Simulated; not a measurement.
# Simulated STM of Fe monolayer on Mo(110), started antiferromagnetic, part 4 of 5

Aim: Tersoff-Hamann images and vacuum spectra of Fe monolayer on Mo(110), started antiferromagnetic.

Plane-wave DFT, PBE, built-in PAW (the session's first sound run).

So far, work function, upper face (eV): step 2 (relaxation, PBE) 4.26; step 3 (band densities for the images, PBE) 4.26; step 4 (another functional: hamiltonian.xc = "r2scan") 4.18.

In doubt: warnings of the run leave room for a lower electronic state, so energies may not be the lowest and differences between runs may mislead.

### Step 5. Another functional: hamiltonian.xc = "lda"

This step: plane-wave DFT, LDA, built-in PAW; Tersoff-Hamann images, but for the change named below.

The geometry is kept and the functional is LDA; other changes against the main runs: but for the change named below files.

input.yaml

```yaml
crystal:
  lattice:
    - [4.4547727215, 0.0, 0.0]
    - [0.0, 3.15, 0.0]
    - [0.0, 0.0, 25.718626612]
  atoms:
    - { symbol: Mo, position: [0.0, 0.0, 0.330499763] }
    - { symbol: Mo, position: [0.5, 0.5, 0.330499763] }
    - { symbol: Mo, position: [0.0, 0.5, 0.4171057235] }
    - { symbol: Mo, position: [0.5, 0.0, 0.4171057235] }
    - { symbol: Mo, position: [0.0, 0.0, 0.5041356637] }
    - { symbol: Mo, position: [0.5, 0.5, 0.5041356687] }
    - { symbol: Mo, position: [0.0, 0.5, 0.5918554044] }
    - { symbol: Mo, position: [0.5, 0.0, 0.5918554097] }
    - { symbol: Fe, position: [0.0, 0.0, 0.6662017982], spin: 3.0 }
    - { symbol: Fe, position: [0.5, 0.5, 0.6662018009], spin: -3.0 }
magnetization:
  spin_polarized: true
kpoints:
  mp_grid: { grid: [14, 20, 1] }
hamiltonian:
  xc: lda
scf:
  occupations: { method: fermi_dirac, width: 0.05 }
  convergence: { dr2_threshold: 1.0e-09 }
  n_extra_bands: 22
efield:
  axis: 3
  dipole_correction: true
  ramp_position: 0.97
  ramp_width: 0.06
output:
  band_densities: [{ e_range: [-0.4, 0] }, { e_range: [0, 0.4] }]
  write_potential: true
  write_density: true
  volumetric_format: npy
```

The run is started by

```sh
dft run input.yaml --threads 4 --pin off --max-ram 12288MiB --backend cpu --events-out ev --progress --plain --runs-dir out
```

Numbers of over 12 decimals in the logs are rounded to 6 here.

The program printed:

```text
[...]
Crystal: 10 atoms, lattice volume = 360.898 Å³
Basis set: ecut = 420 eV, 7065 PW (Γ)
Bands: 94, of which v1, the nominal top of the filled ones, is band 72 counted from 1 (71 counted from 0)
Symmetry: 4 space group operations
k-points: 88 of 280
[...]
Starting moments: Σ|m| = 6 μB on 2 of 10 sites
[...]
SCF iter   1: F=—  HF=-47582.468436 eV  |F-HF|=—  |Δ(HF+E_count)|=         —  Δρ=3.67e-2 (↑3.67e-2 ↓3.67e-2)  dr2=6.28e1  dr2_m=6.05e-1  M=0.000 μB ∫|m|=5.175 μB  β_m=0.30  ethr=3.10e-3  p=-0.000 e·Å  D=-1.65e-6 V/Å  ΔV_dip=0.00 eV  dr2_dipole=1.64e1  V_vac-E_F(+/−)=6.70/6.70 eV  ⟨swp⟩=8.5  Hψ=77172  notcnv=0  defer=600
[...]
SCF iter  21: F=-47576.092093 eV  HF=-47576.092093 eV  |F-HF|=1.89e-10  |Δ(HF+E_count)|=  3.06e-10  Δρ=1.71e-8 (↑1.69e-8 ↓1.71e-8)  dr2=3.96e-12  dr2_m=2.45e-13  M=-0.000 μB ∫|m|=5.396 μB  ethr=1.00e-12  p=0.024 e·Å  D=1.19e-2 V/Å  ΔV_dip=-0.31 eV  dr2_dipole=2.04e-14  V_vac-E_F(+/−)=4.61/4.92 eV  ⟨swp⟩=1.7  Hψ=36603  notcnv=0
SCF 1 converged in 21 iterations: F = -47576.092093 eV  dr2 = 3.96e-12
[...]
SCF converged after 21 iterations
an eigenvalue changed by more than its tolerance at an iteration that met the thresholds in force, so the SCF went on 1 time: the last check found none over its tolerance
Magnetization: -0.0000 μB (72.0000 up, 72.0000 down)
Absolute magnetization: 5.4012 μB (∫|ρ↑−ρ↓|, with the PAW one-centre terms)
[...]
Per-site moments (μB) at R_I (Å): [(0.069306, 1.125292), (-0.069306, 1.125292), (-0.024233, 1.125292), (0.024233, 1.125292), (0.028816, 1.125292), (-0.028816, 1.125292), (-0.109210, 1.021860), (0.109210, 1.021860), (2.210507, 1.021860), (-2.210508, 1.021860)]
Free energy (F): -47576.092093 eV
[...]
Internal energy: -47575.995547 eV  (E = F + TS)
E sigma→0 (E₀):  -47576.043820 eV
Entropy (-TS):   -0.096546 eV (-9.655 meV/atom)
Fermi energy:    5.642394 eV
Dipole field:    D = 0.011943 V/Å  (p = 0.023819 e·Å, saw-weighted, corrected)
Work function:   Φ+ = 4.6090 eV   Φ− = 4.9162 eV
[...]
--- Band table (eV; the first three rows and the last of 176) ---
  k-point 0 ↑: bands = [... 68 lower, 5.4482, 5.4525, 5.8029, 6.2006, 6.2818, 6.3768, 6.4703, 6.4829, ... 18 higher]
  k-point 1 ↑: bands = [... 68 lower, 5.4279, 5.4598, 5.7956, 6.1224, 6.1922, 6.2858, 6.5384, 6.5918, ... 18 higher]
  k-point 2 ↑: bands = [... 68 lower, 5.3614, 5.4418, 5.7627, 5.9944, 6.0487, 6.1787, 6.4866, 6.6061, ... 18 higher]
  k-point 87 ↓: bands = [... 68 lower, 5.8355, 6.0007, 6.1268, 6.1630, 6.9265, 6.9842, 7.1768, 7.1803, ... 18 higher]
--- Band densities, each state counted as filled ---
  window                                       electrons  max residual (eV)  cut levels
  e_range: [-0.4, 0]                 2.360714 + 2.360714             3.9e-6           0
  e_range: [0, 0.4]                  2.450000 + 2.450000             9.5e-6           0
```

The job ended after 8.3 min (4 threads of Arm Neoverse V1, shared host; peak memory 5.5 GiB).

This step gave:

```yaml
energy_at_zero_smearing: -47576.0438 eV
work_function_upper_face: 4.609 eV
work_function_lower_face: 4.916 eV
dipole_along_the_normal: 0.02382 e·Å
decay_constant_at_minus_0p4_v: 1.224 Å⁻¹
decay_constant_at_plus_0p4_v: 1.101 Å⁻¹
step_between_the_vacuum_levels: -0.3072 eV
```

Tip height over the top atom over a1 and a2. Constant current at the density 1.910e-04 e/Å^3, sample bias -0.4 V.

Ten even steps from '0' (2.994 Å) to '9' (3.009 Å):
```
322100000135789998753100000122
332110001135789998753110001123
433211001135679997653110011233
554321111135678987653111112345
665432111134677877643111123456
776532111123567776532111123567
877643111123456665432111134677
987653111112345554321111135678
997653110011233433211001135679
998753110001123332110001135789
998753100000122322100000135789
998753100000112221100000135789
998753100000122322100000135789
998753110001123332110001135789
997653110011233433211001135679
987653111112345554321111135678
877643111123456665432111134677
776532111123567776532111123567
665432111134677877643111123456
554321111135678987653111112345
433211001135679997653110011233
332110001135789998753110001123
322100000135789998753100000122
221100000135789998753100000112
```
Columns: a1 from 0 to 0.967; rows upwards: a2 from 0 to 0.958.

Tip height over the top atom over a1 and a2. Constant current at the density 1.910e-04 e/Å^3, sample bias -0.4 V, tip polarisation 0.4 along the up spin.

Ten even steps from '_' (2.88 Å) to '@' (3.09 Å):
```
@@@@@@@@%%%%##****++====--------------====++****##%%%%@@@@@@
@@@@@@@@%%%%##**++++====--------------====++++**##%%%%@@@@@@
@@@@@@@@%%####**++++====--------------====++++**####%%@@@@@@
@@@@@@%%%%####**++====------::::::------====++**####%%%%@@@@
@@@@@@%%%%##****++====----::::::::::----====++****##%%%%@@@@
@@@@@@%%%%##**++++==----::::::::::::::----==++++**##%%%%@@@@
@@@@%%%%####**++====--::::..........::::--====++**####%%%%@@
@@%%%%%%####**++==----::..............::----==++**####%%%%%%
%%%%%%%%##****++==--::::....______....::::--==++****##%%%%%%
%%%%%%%%##****++==--::....__________....::--==++****##%%%%%%
%%%%%%####**++++==--::....__________....::--==++++**####%%%%
%%%%%%####**++++==--::..______________..::--==++++**####%%%%
%%%%%%####**++++==--::....__________....::--==++++**####%%%%
%%%%%%%%##****++==--::....__________....::--==++****##%%%%%%
%%%%%%%%##****++==--::::....______....::::--==++****##%%%%%%
@@%%%%%%####**++==----::..............::----==++**####%%%%%%
@@@@%%%%####**++====--::::..........::::--====++**####%%%%@@
@@@@@@%%%%##**++++==----::::::::::::::----==++++**##%%%%@@@@
@@@@@@%%%%##****++====----::::::::::----====++****##%%%%@@@@
@@@@@@%%%%####**++====------::::::------====++**####%%%%@@@@
@@@@@@@@%%####**++++====--------------====++++**####%%@@@@@@
@@@@@@@@%%%%##**++++====--------------====++++**##%%%%@@@@@@
@@@@@@@@%%%%##****++====--------------====++****##%%%%@@@@@@
@@@@@@@@%%%%##****++====--------------====++****##%%%%@@@@@@
```
Columns: a1 from 0 to 0.967; rows upwards: a2 from 0 to 0.958.

Tip height over the top atom over a1 and a2. Constant current at the density 2.607e-04 e/Å^3, sample bias +0.4 V.

Values in Å, 12 rows by 16 columns, each cell a mean:
```
3.010 3.009 3.007 3.003 2.999 2.995 2.991 2.989 2.988 2.990 2.993 2.997 3.001 3.005 3.008 3.010
3.006 3.006 3.005 3.002 3.000 2.997 2.994 2.993 2.993 2.993 2.995 2.999 3.001 3.003 3.005 3.006
3.002 3.002 3.001 3.001 3.001 3.000 2.999 2.999 2.999 2.999 2.999 3.000 3.001 3.001 3.001 3.001
2.995 2.996 2.997 2.999 3.001 3.002 3.004 3.004 3.004 3.004 3.003 3.002 3.000 2.998 2.997 2.996
2.990 2.991 2.994 2.998 3.001 3.004 3.007 3.008 3.008 3.008 3.006 3.003 2.999 2.996 2.993 2.990
2.987 2.989 2.992 2.997 3.001 3.006 3.008 3.010 3.010 3.010 3.007 3.004 2.999 2.995 2.991 2.988
2.988 2.990 2.993 2.997 3.001 3.005 3.008 3.009 3.010 3.009 3.007 3.003 2.999 2.995 2.991 2.989
2.992 2.993 2.995 2.998 3.001 3.003 3.005 3.006 3.006 3.006 3.005 3.002 3.000 2.997 2.994 2.993
2.998 2.999 2.999 3.000 3.001 3.001 3.001 3.001 3.001 3.002 3.001 3.001 3.001 3.000 2.999 2.999
3.004 3.004 3.003 3.002 3.000 2.998 2.997 2.996 2.996 2.996 2.997 2.999 3.001 3.002 3.004 3.004
3.008 3.008 3.006 3.003 3.000 2.996 2.993 2.990 2.990 2.991 2.994 2.998 3.001 3.004 3.007 3.008
3.010 3.010 3.007 3.004 2.999 2.995 2.991 2.988 2.987 2.989 2.992 2.997 3.001 3.006 3.008 3.010
```
Columns: a1 from 0 to 0.967; rows upwards: a2 from 0 to 0.958.

Tip height over the top atom over a1 and a2. Constant current at the density 2.607e-04 e/Å^3, sample bias +0.4 V, tip polarisation 0.4 along the up spin.

Values in Å, 12 rows by 16 columns, each cell a mean:
```
3.032 3.029 3.023 3.014 3.003 2.993 2.985 2.979 2.978 2.981 2.988 2.998 3.008 3.018 3.026 3.030
3.026 3.024 3.019 3.011 3.002 2.993 2.986 2.981 2.980 2.983 2.989 2.997 3.006 3.015 3.021 3.026
3.018 3.016 3.012 3.007 3.000 2.993 2.987 2.983 2.982 2.984 2.990 2.996 3.003 3.010 3.014 3.018
3.009 3.008 3.005 3.002 2.997 2.992 2.988 2.985 2.984 2.986 2.990 2.995 3.000 3.004 3.007 3.009
3.001 3.001 2.999 2.997 2.995 2.992 2.989 2.987 2.986 2.987 2.990 2.993 2.996 2.998 3.000 3.001
2.997 2.997 2.996 2.995 2.994 2.991 2.989 2.987 2.987 2.988 2.990 2.992 2.994 2.996 2.997 2.997
2.998 2.998 2.997 2.996 2.994 2.992 2.989 2.987 2.987 2.988 2.990 2.993 2.995 2.996 2.998 2.998
3.005 3.004 3.002 2.999 2.996 2.992 2.989 2.986 2.986 2.987 2.990 2.994 2.998 3.001 3.003 3.005
3.014 3.012 3.009 3.004 2.999 2.993 2.987 2.984 2.983 2.985 2.990 2.996 3.002 3.007 3.011 3.013
3.023 3.020 3.016 3.009 3.001 2.993 2.987 2.982 2.981 2.984 2.989 2.997 3.005 3.012 3.018 3.022
3.029 3.027 3.021 3.013 3.003 2.993 2.985 2.980 2.979 2.982 2.989 2.997 3.007 3.017 3.024 3.028
3.033 3.030 3.023 3.014 3.004 2.993 2.984 2.979 2.977 2.981 2.988 2.998 3.009 3.019 3.027 3.032
```
Columns: a1 from 0 to 0.967; rows upwards: a2 from 0 to 0.958.

Site moment by atom:

```tsv
atom	site moment (μB)
Mo1	0.07
Mo2	-0.07
Mo3	-0.02
Mo4	0.02
Mo5	0.03
Mo6	-0.03
Mo7	-0.11
Mo8	0.11
Fe9	2.21
Fe10	-2.21
```

The work function comes to 4.61 eV, +0.35 eV from the first level.

### Step 6. A changed input

This step: plane-wave DFT, PBE, built-in PAW; Tersoff-Hamann images.

A run with a changed input: it repeats the earlier run that gave the images with kpoints.mp_grid.grid from [14, 20, 1] to [4, 5, 1]; its output block differs too.

input.yaml, as its differences from that of step 5:

```diff
@@ -19,5 +19,5 @@
 kpoints:
-  mp_grid: { grid: [14, 20, 1] }
+  mp_grid: { grid: [4, 5, 1] }
 hamiltonian:
-  xc: lda
+  xc: pbe
 scf:
```

The program printed:

```text
[...]
Crystal: 10 atoms, lattice volume = 360.898 Å³
Basis set: ecut = 420 eV, 7065 PW (Γ)
Bands: 94, of which v1, the nominal top of the filled ones, is band 72 counted from 1 (71 counted from 0)
Symmetry: 4 space group operations
k-points: 9 of 20
[...]
Starting moments: Σ|m| = 6 μB on 2 of 10 sites
[...]
SCF iter   1: F=—  HF=-48609.010028 eV  |F-HF|=—  |Δ(HF+E_count)|=         —  Δρ=3.38e-2 (↑3.38e-2 ↓3.38e-2)  dr2=5.98e1  dr2_m=2.12e-1  M=0.001 μB ∫|m|=5.668 μB  β_m=0.30  ethr=3.10e-3  p=-0.000 e·Å  D=-1.65e-6 V/Å  ΔV_dip=0.00 eV  dr2_dipole=1.46e1  V_vac-E_F(+/−)=6.42/6.42 eV  ⟨swp⟩=7.4  Hψ=7054  notcnv=0  defer=46
[...]
SCF iter  18: F=-48603.825119 eV  HF=-48603.825119 eV  |F-HF|=1.38e-10  |Δ(HF+E_count)|=  5.17e-10  Δρ=1.40e-7 (↑1.40e-7 ↓1.23e-7)  dr2=1.68e-10  dr2_m=4.05e-11  M=-0.000 μB ∫|m|=5.905 μB  ethr=1.00e-12  p=0.017 e·Å  D=8.68e-3 V/Å  ΔV_dip=-0.22 eV  dr2_dipole=3.72e-11  V_vac-E_F(+/−)=4.32/4.54 eV  ⟨swp⟩=11.2  Hψ=5043  notcnv=0
SCF 1 converged in 18 iterations: F = -48603.825119 eV  dr2 = 1.68e-10
[...]
SCF converged after 18 iterations
Magnetization: -0.0000 μB (72.0000 up, 72.0000 down)
Absolute magnetization: 5.9082 μB (∫|ρ↑−ρ↓|, with the PAW one-centre terms)
[...]
Per-site moments (μB) at R_I (Å): [(0.052976, 1.125292), (-0.052977, 1.125292), (-0.027902, 1.125292), (0.027902, 1.125292), (0.036132, 1.125292), (-0.036132, 1.125292), (-0.133835, 1.021860), (0.133835, 1.021860), (2.408514, 1.021860), (-2.408514, 1.021860)]
Free energy (F): -48603.825119 eV
[...]
Internal energy: -48603.748801 eV  (E = F + TS)
E sigma→0 (E₀):  -48603.786960 eV
Entropy (-TS):   -0.076317 eV (-7.632 meV/atom)
Fermi energy:    5.956082 eV
Dipole field:    D = 0.008690 V/Å  (p = 0.017331 e·Å, saw-weighted, corrected)
Work function:   Φ+ = 4.3195 eV   Φ− = 4.5430 eV
[...]
--- Band table (eV; the first three rows and the last of 18) ---
  k-point 0 ↑: bands = [... 68 lower, 5.7077, 5.7677, 6.2630, 6.5038, 6.7277, 6.7509, 6.8009, 6.9524, ... 18 higher]
  k-point 1 ↑: bands = [... 68 lower, 5.3754, 5.5846, 5.7716, 6.0782, 6.2238, 6.5592, 6.6243, 6.8250, ... 18 higher]
  k-point 2 ↑: bands = [... 68 lower, 4.8519, 5.0970, 5.1382, 5.4192, 5.5096, 6.0259, 6.0486, 6.4501, ... 18 higher]
  k-point 8 ↓: bands = [... 68 lower, 5.9193, 6.0725, 6.3337, 6.5101, 6.6701, 6.7457, 7.1271, 7.3064, ... 18 higher]
--- Band densities, each state counted as filled ---
  window                                       electrons  max residual (eV)  cut levels
  e_range: [-0.4, 0]                 2.000000 + 2.000000             3.4e-6           0
  e_range: [0, 0.4]                  2.150000 + 2.150000             1.6e-5           0
```

The job ended after 41 s (4 threads; peak memory 1.4 GiB; 2.6 min of CPU time).

```tsv
quantity	this run	earlier run	difference
work function, upper face (eV)	4.320	4.260	0.059
work function, lower face (eV)	4.543	4.615	-0.072
dipole along the normal (e·Å)	0.01733	0.02749	-0.010
decay constant at -0.4 V (Å⁻¹)	1.176	1.175	0.0010
corrugation at -0.4 V, setpoint from 3 Å (Å)	0.04339	0.08070	-0.037
corrugation at -0.4 V, setpoint from 3 Å, polarised tip (Å)	0.2362	0.1896	0.047
decay constant at +0.4 V (Å⁻¹)	1.069	1.029	0.040
corrugation at +0.4 V, setpoint from 3 Å (Å)	0.02577	0.02816	-0.0024
```

What moves beyond 0.01 in its unit (for the dipole 0.5 % and 5e-5 e·Å, for corrugations under 0.1 Å a tenth of their size): dipole along the normal (-0.0102 e·Å), work function, lower face (-0.0717 eV), work function, upper face (+0.0593 eV), corrugation at -0.4 V, setpoint from 3 Å, polarised tip (+0.0466 Å) and corrugation at -0.4 V, setpoint from 3 Å (-0.0373 Å), among others.

The change shows in the results, which are not taken further.

(Continued in part 5 of 5.)

[Logs are printed without paths, hosts, clocks, repeated set-up lines and the standing remarks that a program may print on its own settings, such as how far it seeks lower states.]

[Hosts, paths, dates, database ids (printed as entryN), source tags and the programs' standing remarks are cut or masked in the printed files.]
